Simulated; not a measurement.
## Offsets and T(E) for GaN/AlN

Is the second crystal in GaN/AlN a barrier for electrons, for holes, or both? The lead is GaN zinc blende(001) and the layer set into it AlN zinc blende(001), on a common net of side 3.111 Å (-3.3 % and +0.0 % against typed lattice constants near PBE's). Layer spacings come from each crystal relaxed along the normal on that net, and the joins take bond lengths estimated from both crystals. The first steps treat the bulk crystals alone. LDA has lattice constants of its own, so the true strain differs. A measured valence offset exists (0.60 eV, GaN higher) and is compared at the end.

Main program and level: unnamed code; LDA DFT, plane waves, PAW files, in the first sound run; inputs show where later runs differ.

This is a report of a sequence of runs, with most program output left out.

### 1. Set-up

The structure is cubic, space group F-43m (No. 216). The conventional cell has a = 4.400 Å, b = 4.400 Å, c = 4.400 Å, α = 90.00°, β = 90.00°, γ = 90.00°. Nearest to Al lie 4 N at 1.91 Å. Nearest to N lie 4 Al at 1.91 Å. Farther neighbours and most contacts between anions are not listed.

### 2. Relaxing along the normal, strain -0.0001, crystal AlN zinc blende(001)

The crystal is held to the common net and relaxed along the normal.

Input file input.yaml:

```yaml
crystal:
  lattice:
    - [3.111, 0.0, 0.0]
    - [0.0, 3.111, 0.0]
    - [0.0, 0.0, 4.4002671252]
  atoms:
    - { symbol: Al, position: [0.0, 0.0, 0.0] }
    - { symbol: "N", position: [0.5, 0.0, 0.25] }
    - { symbol: Al, position: [0.5, 0.5, 0.5] }
    - { symbol: "N", position: [0.0, 0.5, 0.75] }
kpoints:
  mp_grid: { grid: [8, 8, 6] }
scf:
  occupations: { method: fixed }
  max_iter: 120
hamiltonian:
  xc: lda
output: {}
relax:
  f_tol: 0.01
  max_steps: 40
  cell: { fix: [a, b, angles] }
```

The run is started by

```
dft run input.yaml --threads 4 --pin off --max-ram 10240MiB --backend cpu --events-out ev --progress --plain --runs-dir out
```

The job ended after 7.1 s (4 threads of Intel Xeon Platinum 8488C (Sapphire Rapids), shared host; peak memory 0.4 GiB).

Step by step:

| step | energy less that of the first step (eV) | largest force component (eV/Å) | pressure (GPa) | volume (Å³) |
| --- | --- | --- | --- | --- |
| 1 | 0.0000 | 0.0000 | -7.69 | 42.59 |
| 2 | -0.0247 | 0.0000 | -4.85 | 41.96 |
| 3 | -0.0326 | 0.0000 | -2.36 | 41.43 |
| 4* | -0.0288 | 0.0000 | -2.52 | 41.43 |
| 5 | -0.0290 | 0.0000 | -2.33 | 41.39 |
| 6* | -0.0288 | 0.0000 | -2.33 | 41.39 |

Relaxation steps marked * repeat the geometry before them on a plane-wave basis chosen anew for their cell, so energy and pressure can jump there.

Forces are held to the 16 operations that the run works with; a distortion that breaks them can't arise in this run.

| cell as run | before | after | change |
| --- | --- | --- | --- |
| a (Å) | 3.111 | 3.111 | +0.0 % |
| b (Å) | 3.111 | 3.111 | +0.0 % |
| c (Å) | 4.400 | 4.277 | -2.8 % |
| volume (Å³/atom) | 10.65 | 10.35 | -2.8 % |

Final coordinates:

```cif
data_structure
_symmetry_space_group_name_H-M 'P 1'
_symmetry_Int_Tables_number 1
_cell_length_a 3.1110
_cell_length_b 3.1110
_cell_length_c 4.2768
_cell_angle_alpha 90.000
_cell_angle_beta 90.000
_cell_angle_gamma 90.000
_cell_volume 41.39
loop_
_atom_site_label
_atom_site_type_symbol
_atom_site_fract_x
_atom_site_fract_y
_atom_site_fract_z
_atom_site_occupancy
Al1 Al 0.00000 0.00000 0.00000 1
N2 N 0.50000 0.00000 0.25000 1
Al3 Al 0.50000 0.50000 0.50000 1
N4 N 0.00000 0.50000 0.75000 1
```

Numbers from this step:

| Property | Result |
| --- | --- |
| free energy | -1779.6116 eV |
| Fermi energy | 6.824 eV |
| pressure | -2.335 GPa |

### 3. The bulk crystal and its band edges, strain -0.0001, crystal AlN zinc blende(001)

The band edges of this cell are searched, off the mesh as well.

Changes to input.yaml since step 2:

```diff
@@ -4,3 +4,3 @@
     - [0.0, 3.111, 0.0]
-    - [0.0, 0.0, 4.4002671252]
+    - [0.0, 0.0, 4.2768059952]
   atoms:
@@ -12,2 +12,3 @@
   mp_grid: { grid: [8, 8, 6] }
+  band_path: { path: [VBM, CBM], npoints: 24 }
 scf:
@@ -17,6 +18,7 @@
   xc: lda
-output: {}
-relax:
-  f_tol: 0.01
-  max_steps: 40
-  cell: { fix: [a, b, angles] }
+output:
+  eigenvalues: true
+checkpoint:
+  write: AlN.run
+  compress: false
+  write_wavefunctions: false
```

It took 2.6 s on 4 threads; peak memory 0.37 GiB.

Numbers from this step:

- gap on the k-mesh: 3.089 eV
- gap on path: 3.089 eV, by band count; negative where bands overlap
- edge places on path: 0, 0 1/A along the path

Levels at VBM (eV): -4.86, -2.02, -2.02, -0.11, -0.11, 0.00, 3.09, 4.21.

The searched edges give 3.09 eV, as on the mesh.

### 4. Relaxing along the normal, strain -0.0331, crystal GaN zinc blende(001)

System of this step: GaN. The structure is tetragonal, space group I-4m2 (No. 119). Conventional cell: a = 3.111 Å, b = 3.111 Å, c = 4.655 Å, α = 90.00°, β = 90.00°, γ = 90.00°. Nearest to Ga lie 4 N at 1.94 Å. N has 4 Ga at 1.94 Å nearest. Farther neighbours and most contacts between anions are not listed.

Input file input.yaml:

```yaml
crystal:
  lattice:
    - [3.111, 0.0, 0.0]
    - [0.0, 3.111, 0.0]
    - [0.0, 0.0, 4.6552671252]
  atoms:
    - { symbol: Ga, position: [0.0, 0.0, 0.0] }
    - { symbol: "N", position: [0.5, 0.0, 0.25] }
    - { symbol: Ga, position: [0.5, 0.5, 0.5] }
    - { symbol: "N", position: [0.0, 0.5, 0.75] }
kpoints:
  mp_grid: { grid: [8, 8, 6] }
scf:
  occupations: { method: fixed }
  max_iter: 120
hamiltonian:
  xc: lda
output: {}
relax:
  f_tol: 0.01
  max_steps: 40
  cell: { fix: [a, b, angles] }
```

It took 15 s on 4 threads; peak memory 0.45 GiB.

Step by step:

| step | energy less that of the first step (eV) | largest force component (eV/Å) | pressure (GPa) | volume (Å³) |
| --- | --- | --- | --- | --- |
| 1 | 0.0000 | 0.0000 | -3.85 | 45.06 |
| 2 | -0.0384 | 0.0000 | 0.17 | 44.18 |
| 3 | -0.0449 | 0.0000 | 2.43 | 43.72 |
| 4 | -0.0448 | 0.0000 | 2.37 | 43.73 |
| 5* | -0.0404 | 0.0000 | 2.23 | 43.73 |
| 6 | -0.0405 | 0.0000 | 2.39 | 43.70 |
| 7* | -0.0405 | 0.0000 | 2.39 | 43.70 |

Relaxation steps marked * repeat the geometry before them on a plane-wave basis chosen anew for their cell, so energy and pressure can jump there.

The run keeps the 16 symmetry operations that it works with, so distortions that break them were not tested.

| conventional cell, symmetrised | before | after | change |
| --- | --- | --- | --- |
| a (Å) | 3.111 | 3.111 | +0.0 % |
| b (Å) | 3.111 | 3.111 | +0.0 % |
| c (Å) | 4.655 | 4.516 | -3.0 % |
| volume (Å³/atom) | 11.26 | 10.93 | -3.0 % |

Final coordinates:

```xyz
4
Lattice="3.1110 0.0000 0.0000 0.0000 3.1110 0.0000 0.0000 0.0000 4.5156" Properties=species:S:1:pos:R:3 pbc="T T T"
Ga    0.0000    0.0000    0.0000
N     1.5555    0.0000    1.1289
Ga    1.5555    1.5555    2.2578
N     0.0000    1.5555    3.3867
```

This step gave:

| Property | Result |
| --- | --- |
| free energy | -8164.1544 eV |
| Fermi energy | 10.05 eV |
| pressure | 2.389 GPa |

The cell shrank by 3.0 % in volume.

### 5. Band edges, strain -0.0331, crystal GaN zinc blende(001)

The band edges of the next crystal.

Changes to input.yaml since step 4:

```diff
@@ -4,3 +4,3 @@
     - [0.0, 3.111, 0.0]
-    - [0.0, 0.0, 4.6552671252]
+    - [0.0, 0.0, 4.515566787]
   atoms:
@@ -12,2 +12,3 @@
   mp_grid: { grid: [8, 8, 6] }
+  band_path: { path: [VBM, CBM], npoints: 24 }
 scf:
@@ -17,6 +18,7 @@
   xc: lda
-output: {}
-relax:
-  f_tol: 0.01
-  max_steps: 40
-  cell: { fix: [a, b, angles] }
+output:
+  eigenvalues: true
+checkpoint:
+  write: GaN.run
+  compress: false
+  write_wavefunctions: false
```

It took 3.5 s on 4 threads; peak memory 0.42 GiB.

This step gave:

- gap on the k-mesh: 1.986 eV
- gap on path: 1.986 eV, by band count; negative where bands overlap

Levels at VBM (eV): -6.65, -2.80, -2.80, -0.13, 0.00, 0.00, 1.99, 3.36, 6.99.

The searched edges give 1.99 eV, as on the mesh.

### 6. Transmission through the layer, stack GaN 16 / AlN 2, barrier thickness 2.16 Å

This step: LDA DFT, plane waves, PAW files; ballistic transmission by layer matching, the first crystal as both leads.

System of this step: GaN (16) / AlN (2). The cell holds 18 atoms: 9 N, 8 Ga and 1 Al. Cell: a = 3.111 Å, b = 3.111 Å, c = 20.321 Å, α = 85.6°, β = 85.6°, γ = 90.0°. Regions: 0: GaN, 16 atoms (8 N and 8 Ga); 1: AlN, 2 atoms (1 N and 1 Al). The structure's axis is c.

The layer is set into the first crystal, whose middle serves as both leads. T(E) is solved over a window about the lead's gap, at the wavevectors (0, 0).

Input file input.yaml:

```yaml
crystal:
  lattice:
    - [3.111, 0.0, 0.0]
    - [0.0, 3.111, 0.0]
    - [1.5555, 1.5555, 20.2011651742]
  atoms:
    - { symbol: "N", position: [0.5, 0.0, 0.0] }
    - { symbol: Ga, position: [0.4720587479, 0.4720587479, 0.0558825042] }
    - { symbol: "N", position: [-0.0558825042, 0.4441174958, 0.1117650083] }
    - { symbol: Ga, position: [-0.0838237562, -0.0838237562, 0.1676475125] }
    - { symbol: "N", position: [0.3882349917, -0.1117650083, 0.2235300166] }
    - { symbol: Ga, position: [0.3602937396, 0.3602937396, 0.2794125208] }
    - { symbol: "N", position: [-0.1676475125, 0.3323524875, 0.3352950249] }
    - { symbol: Ga, position: [-0.1955887645, -0.1955887645, 0.3911775291] }
    - { symbol: "N", position: [0.2764699834, -0.2235300166, 0.4470600332] }
    - { symbol: Ga, position: [0.2485287313, 0.2485287313, 0.5029425374] }
    - { symbol: "N", position: [-0.2794125208, 0.2205874792, 0.5588250415] }
    - { symbol: Ga, position: [-0.3073537728, -0.3073537728, 0.6147075457] }
    - { symbol: "N", position: [0.1647049751, -0.3352950249, 0.6705900498] }
    - { symbol: Ga, position: [0.136763723, 0.136763723, 0.726472554] }
    - { symbol: "N", position: [-0.3911775291, 0.1088224709, 0.7823550581] }
    - { symbol: Ga, position: [-0.4191187811, -0.4191187811, 0.8382375623] }
    - { symbol: "N", position: [0.0534581068, -0.4465418932, 0.8930837864] }
    - { symbol: Al, position: [0.0269942496, 0.0269942496, 0.9460115007] }
kpoints:
  mp_grid: { grid: [8, 8, 1] }
scf:
  occupations: { method: fixed }
  max_iter: 120
hamiltonian:
  xc: lda
output:
  eigenvalues: true
  transmission:
    leads: [[7, 9]]
    kpoints: [[0.0, 0.0]]
    e_range: [-1.5, 4.0]
    de: 0.07
  write_potential: true
  write_density: true
  volumetric_format: npy
```

The job ended after 19 s (4 threads; peak memory 0.99 GiB; 74 s of CPU time).

A gap read on the k-mesh alone can miss the band edges.

This step gave:

```yaml
free_energy: -33546.4131 eV
fermi_energy: 9.746 eV
gap_on_the_k_mesh: 2.157 eV
potential_step_in_the_lower_lead: 1.3 meV
slowest_decay_in_the_lead_at_its_filling_level: 0.1605 Å⁻¹
```

One spin. Transmission, mean over the listed wavevectors against energy, zero at the highest filled level on the SCF mesh:

| energy (eV) | transmission, mean over the listed wavevectors |
| --- | --- |
| -1.50 | 2.18 |
| -1.36 | 2.14 |
| -1.22 | 2.10 |
| -1.08 | 2.06 |
| -0.94 | 2.00 |
| -0.73 | 1.90 |
| -0.59 | 1.80 |
| -0.45 | 1.68 |
| -0.31 | 1.49 |
| -0.17 | 1.15 |
| -0.03 | 0.287 |
| 0.11 | 0 |
| 0.25 | 0 |
| 0.39 | 0 |
| 0.60 | 0 |
| 0.74 | 0 |
| 0.88 | 0 |
| 1.02 | 0 |
| 1.16 | 0 |
| 1.30 | 0 |
| 1.44 | 0 |
| 1.58 | 0 |
| 1.72 | 0 |
| 1.86 | 0 |
| 2.07 | 0.169 |
| 2.21 | 0.612 |
| 2.35 | 0.731 |
| 2.49 | 0.786 |
| 2.63 | 0.817 |
| 2.77 | 0.835 |
| 2.91 | 0.843 |
| 3.05 | 0.835 |
| 3.19 | 0.750 |
| 3.40 | 0.963 |
| 3.54 | 1.46 |
| 3.68 | 1.66 |
| 3.82 | 1.76 |
| 3.96 | 1.81 |

Lower lead, k parallel (0, 0); values up to 1.5 1/Å, a degenerate pair printed once or twice; energies at which all values exceed this have no row. The Im kz of the slowest decaying states by energy, zero at the highest filled level on the SCF mesh:

| energy (eV) | decay 1 (Å⁻¹) | decay 2 (Å⁻¹) | decay 3 (Å⁻¹) | decay 4 (Å⁻¹) |
| --- | --- | --- | --- | --- |
| -1.5000 | 1.04 | - | - | - |
| -1.2200 | 0.997 | - | - | - |
| -1.0100 | 0.968 | - | - | - |
| -0.7300 | 0.930 | - | - | - |
| -0.5200 | 0.901 | - | - | - |
| -0.2400 | 0.863 | - | - | - |
| -0.0300 | 0.0442 | 0.835 | - | - |
| 0.2500 | 0.116 | 0.200 | 0.200 | 0.797 |
| 0.5300 | 0.146 | 0.307 | 0.307 | 0.759 |
| 0.7400 | 0.157 | 0.362 | 0.362 | 0.730 |
| 1.0200 | 0.161 | 0.420 | 0.420 | 0.690 |
| 1.2300 | 0.157 | 0.455 | 0.455 | 0.659 |
| 1.5100 | 0.140 | 0.495 | 0.495 | 0.615 |
| 1.7200 | 0.117 | 0.520 | 0.520 | 0.581 |
| 2.0000 | 0.0497 | 0.533 | 0.549 | 0.549 |
| 2.2800 | 0.479 | 0.573 | 0.573 | 1.38 |
| 2.4900 | 0.435 | 0.589 | 0.589 | 1.34 |
| 2.7700 | 0.366 | 0.608 | 0.608 | 1.29 |
| 2.9800 | 0.303 | 0.620 | 0.620 | 1.25 |
| 3.2600 | 0.185 | 0.634 | 1.20 | - |
| 3.4700 | 0.643 | 0.643 | 1.16 | - |
| 3.7500 | 0.653 | 0.653 | 1.11 | - |

Lower lead, k parallel (0, 0). Re kz of states that move upwards against energy, zero at the highest filled level on the SCF mesh:

| energy (eV) | channel 1 (Å⁻¹) | channel 2 (Å⁻¹) | channel 3 (Å⁻¹) |
| --- | --- | --- | --- |
| -1.50 | -0.701 | -0.701 | -0.350 |
| -1.29 | -0.634 | -0.634 | -0.313 |
| -1.15 | -0.589 | -0.589 | -0.288 |
| -0.94 | -0.522 | -0.522 | -0.249 |
| -0.73 | -0.453 | -0.453 | -0.209 |
| -0.59 | -0.405 | -0.405 | -0.180 |
| -0.38 | -0.326 | -0.326 | -0.133 |
| -0.17 | -0.231 | -0.231 | -0.0722 |
| -0.03 | -0.144 | -0.144 | - |
| 0.04 | -0.0699 | -0.0698 | - |
| 0.18 | - | - | - |
| 0.39 | - | - | - |
| 0.60 | - | - | - |
| 0.74 | - | - | - |
| 0.95 | - | - | - |
| 1.16 | - | - | - |
| 1.30 | - | - | - |
| 1.51 | - | - | - |
| 1.72 | - | - | - |
| 1.86 | - | - | - |
| 2.07 | 0.0302 | - | - |
| 2.28 | 0.112 | - | - |
| 2.42 | 0.146 | - | - |
| 2.63 | 0.191 | - | - |
| 2.84 | 0.233 | - | - |
| 3.05 | 0.273 | - | - |
| 3.19 | 0.299 | - | - |
| 3.40 | 0.338 | - | - |
| 3.61 | -1.19 | 0.378 | - |
| 3.75 | -1.12 | 0.406 | - |
| 3.96 | -1.04 | 0.449 | - |

At the listed wavevectors the lead's channels close after +0.04 eV and open again at +2.07 eV (grid energies). At +2.27 eV, 0.2 eV over the upper of these grid energies, the mean transmission is 0.67, and at -0.16 eV it is 1.1. In the worse lead the potential repeats within 1.3 meV, which the program lets pass.

### 7. Transmission through the layer, stack GaN 16 / AlN 6, barrier thickness 6.44 Å

System of this step: GaN (16) / AlN (6). The cell holds 22 atoms: 11 N, 8 Ga and 3 Al. Cell: a = 3.111 Å, b = 3.111 Å, c = 24.577 Å, α = 86.4°, β = 86.4°, γ = 90.0°. Regions: 0: GaN, 16 atoms (8 N and 8 Ga); 1: AlN, 6 atoms (3 N and 3 Al). The structure's axis is c.

A thicker layer on the same net, with the same lead.

Input file input.yaml:

```yaml
crystal:
  lattice:
    - [3.111, 0.0, 0.0]
    - [0.0, 3.111, 0.0]
    - [1.5555, 1.5555, 24.4779711694]
  atoms:
    - { symbol: "N", position: [0.5, 0.0, 0.0] }
    - { symbol: Ga, position: [0.4769406605, 0.4769406605, 0.0461186791] }
    - { symbol: "N", position: [-0.0461186791, 0.4538813209, 0.0922373581] }
    - { symbol: Ga, position: [-0.0691780186, -0.0691780186, 0.1383560372] }
    - { symbol: "N", position: [0.4077626419, -0.0922373581, 0.1844747163] }
    - { symbol: Ga, position: [0.3847033023, 0.3847033023, 0.2305933954] }
    - { symbol: "N", position: [-0.1383560372, 0.3616439628, 0.2767120744] }
    - { symbol: Ga, position: [-0.1614153768, -0.1614153768, 0.3228307535] }
    - { symbol: "N", position: [0.3155252837, -0.1844747163, 0.3689494326] }
    - { symbol: Ga, position: [0.2924659442, 0.2924659442, 0.4150681117] }
    - { symbol: "N", position: [-0.2305933954, 0.2694066046, 0.4611867907] }
    - { symbol: Ga, position: [-0.2536527349, -0.2536527349, 0.5073054698] }
    - { symbol: "N", position: [0.2232879256, -0.2767120744, 0.5534241489] }
    - { symbol: Ga, position: [0.200228586, 0.200228586, 0.599542828] }
    - { symbol: "N", position: [-0.3228307535, 0.1771692465, 0.645661507] }
    - { symbol: Ga, position: [-0.3458900931, -0.3458900931, 0.6917801861] }
    - { symbol: "N", position: [0.1314781777, -0.3685218223, 0.7370436446] }
    - { symbol: Al, position: [0.1096381017, 0.1096381017, 0.7807237965] }
    - { symbol: "N", position: [-0.4122019742, 0.0877980258, 0.8244039484] }
    - { symbol: Al, position: [-0.4340420502, -0.4340420502, 0.8680841003] }
    - { symbol: "N", position: [0.0441178739, -0.4558821261, 0.9117642522] }
    - { symbol: Al, position: [0.0222777979, 0.0222777979, 0.9554444041] }
kpoints:
  mp_grid: { grid: [8, 8, 1] }
scf:
  occupations: { method: fixed }
  max_iter: 120
hamiltonian:
  xc: lda
output:
  eigenvalues: true
  transmission:
    leads: [[7, 9]]
    kpoints: [[0.0, 0.0]]
    e_range: [-1.5, 4.0]
    de: 0.07
  write_potential: true
  write_density: true
  volumetric_format: npy
  elf: true
```

It took 29 s on 4 threads; peak memory 1.2 GiB; 1.8 min of CPU time.

Numbers from this step:

- free energy: -35326.0268 eV
- Fermi energy: 9.376 eV
- gap on the k-mesh: 2.274 eV

One spin. Transmission, mean over the listed wavevectors against energy, zero at the highest filled level on the SCF mesh:

| energy (eV) | transmission, mean over the listed wavevectors |
| --- | --- |
| -1.50 | 2.53 |
| -1.36 | 1.98 |
| -1.22 | 1.31 |
| -1.08 | 0.868 |
| -0.94 | 0.623 |
| -0.73 | 0.431 |
| -0.59 | 0.352 |
| -0.45 | 0.288 |
| -0.31 | 0.222 |
| -0.17 | 0.134 |
| -0.03 | 0.00344 |
| 0.11 | 0 |
| 0.25 | 0 |
| 0.39 | 0 |
| 0.60 | 0 |
| 0.74 | 0 |
| 0.88 | 0 |
| 1.02 | 0 |
| 1.16 | 0 |
| 1.30 | 0 |
| 1.44 | 0 |
| 1.58 | 0 |
| 1.72 | 0 |
| 1.86 | 0 |
| 2.07 | 0 |
| 2.21 | 0.0681 |
| 2.35 | 0.124 |
| 2.49 | 0.170 |
| 2.63 | 0.199 |
| 2.77 | 0.0621 |
| 2.91 | 0.421 |
| 3.05 | 0.433 |
| 3.19 | 0.476 |
| 3.40 | 0.555 |
| 3.54 | 1.52 |
| 3.68 | 1.66 |
| 3.82 | 1.70 |
| 3.96 | 1.71 |

Valence density in the ca plane at fractional y = 0.022, with atoms of N and Al within 0.2 Å of it. It is the smooth field of the valence electrons, not physical close to the nuclei.

Ten even steps from '0' (0.1 e/Å³) to '9' (3.3 e/Å³), each cell a mean:
```
10000001111000000011110000000001100000000000
10000001221100000013431000000013421000000012
10000001211100000013652100000026972000000126
11100000000000000012331000000026973000000149
12321100000000001111110000000013431000000138
13321100000001113631000000000001100000000013
11211100000000113841000000000000000000000001
10000000000000001211000000000000000000000000
```
Columns run along c (16.0 Å, from fractional 0.35 to 1.00 of the cell), rows up along a (3.1 Å). Atoms in or near the plane, at fractional coordinates: Al at (0.96, 0.02).

Electrostatic potential energy in the ca plane at fractional y = 0.022, with atoms of N and Al within 0.2 Å of it. With pseudopotentials it is smooth inside the atoms' cores, unlike the true potential.

Values in eV, 5 rows by 16 columns, each cell a mean:
```
  4  13  11   4   5  11   8   4  11  11   0   2  12  12  -2  -2
  7  12  11   3   3  12  10 -11   7  11  11 -10   0  11   8  -1
  7   6   8  11  10   9   4   5  10  11   7  -7   1  11  10  -4
  2   0   3  12  13   4 -10   8  13  10  -4   1  12  12   0  -1
  8   8   9  11  11   6  -8   9  13   9  -2  -1  13  12  -1  -1
```
Columns run along c (16.0 Å, from fractional 0.35 to 1.00 of the cell; values clipped at the 3rd and 97th percentile), rows up along a (3.1 Å). Atoms in or near the plane, at fractional coordinates: Al at (0.96, 0.02).

ELF in the ca plane at fractional y = 0.022, with atoms of N and Al within 0.2 Å of it. It is the smooth field of the valence electrons, not physical close to the nuclei.

Values, 5 rows by 16 columns, each cell a mean:
```
0.34 0.05 0.20 0.08 0.20 0.06 0.33 0.27 0.19 0.12 0.27 0.68 0.27 0.19 0.17 0.60
0.69 0.16 0.13 0.25 0.60 0.28 0.23 0.25 0.25 0.24 0.26 0.67 0.28 0.14 0.14 0.69
0.57 0.26 0.06 0.41 0.71 0.54 0.13 0.13 0.51 0.61 0.21 0.35 0.18 0.34 0.21 0.53
0.68 0.15 0.11 0.33 0.75 0.50 0.13 0.11 0.57 0.69 0.23 0.12 0.13 0.55 0.24 0.22
0.23 0.05 0.19 0.14 0.39 0.19 0.23 0.24 0.35 0.49 0.21 0.34 0.17 0.47 0.24 0.24
```
Columns run along c (16.0 Å, from fractional 0.00 to 0.65 of the cell), rows up along a (3.1 Å). Atoms in or near the plane, at fractional coordinates: N at (0.00, 0.50).

At the listed wavevectors the lead's channels close after +0.04 eV and open again at +2.14 eV (grid energies). At +2.34 eV, 0.2 eV over the upper of these grid energies, the mean transmission is 0.12, and at -0.16 eV it is 0.12. In the worse lead the potential repeats within 1.3 meV, which the program lets pass.

(Part 1 of 3 ends here.)

[Logs are printed without paths, hosts, clocks, repeated set-up lines and the standing remarks that a program may print on its own settings, such as how far it seeks lower states.]

[Hosts, paths, dates, database ids (printed as entryN), source tags and the programs' standing remarks are cut or masked in the printed files.]
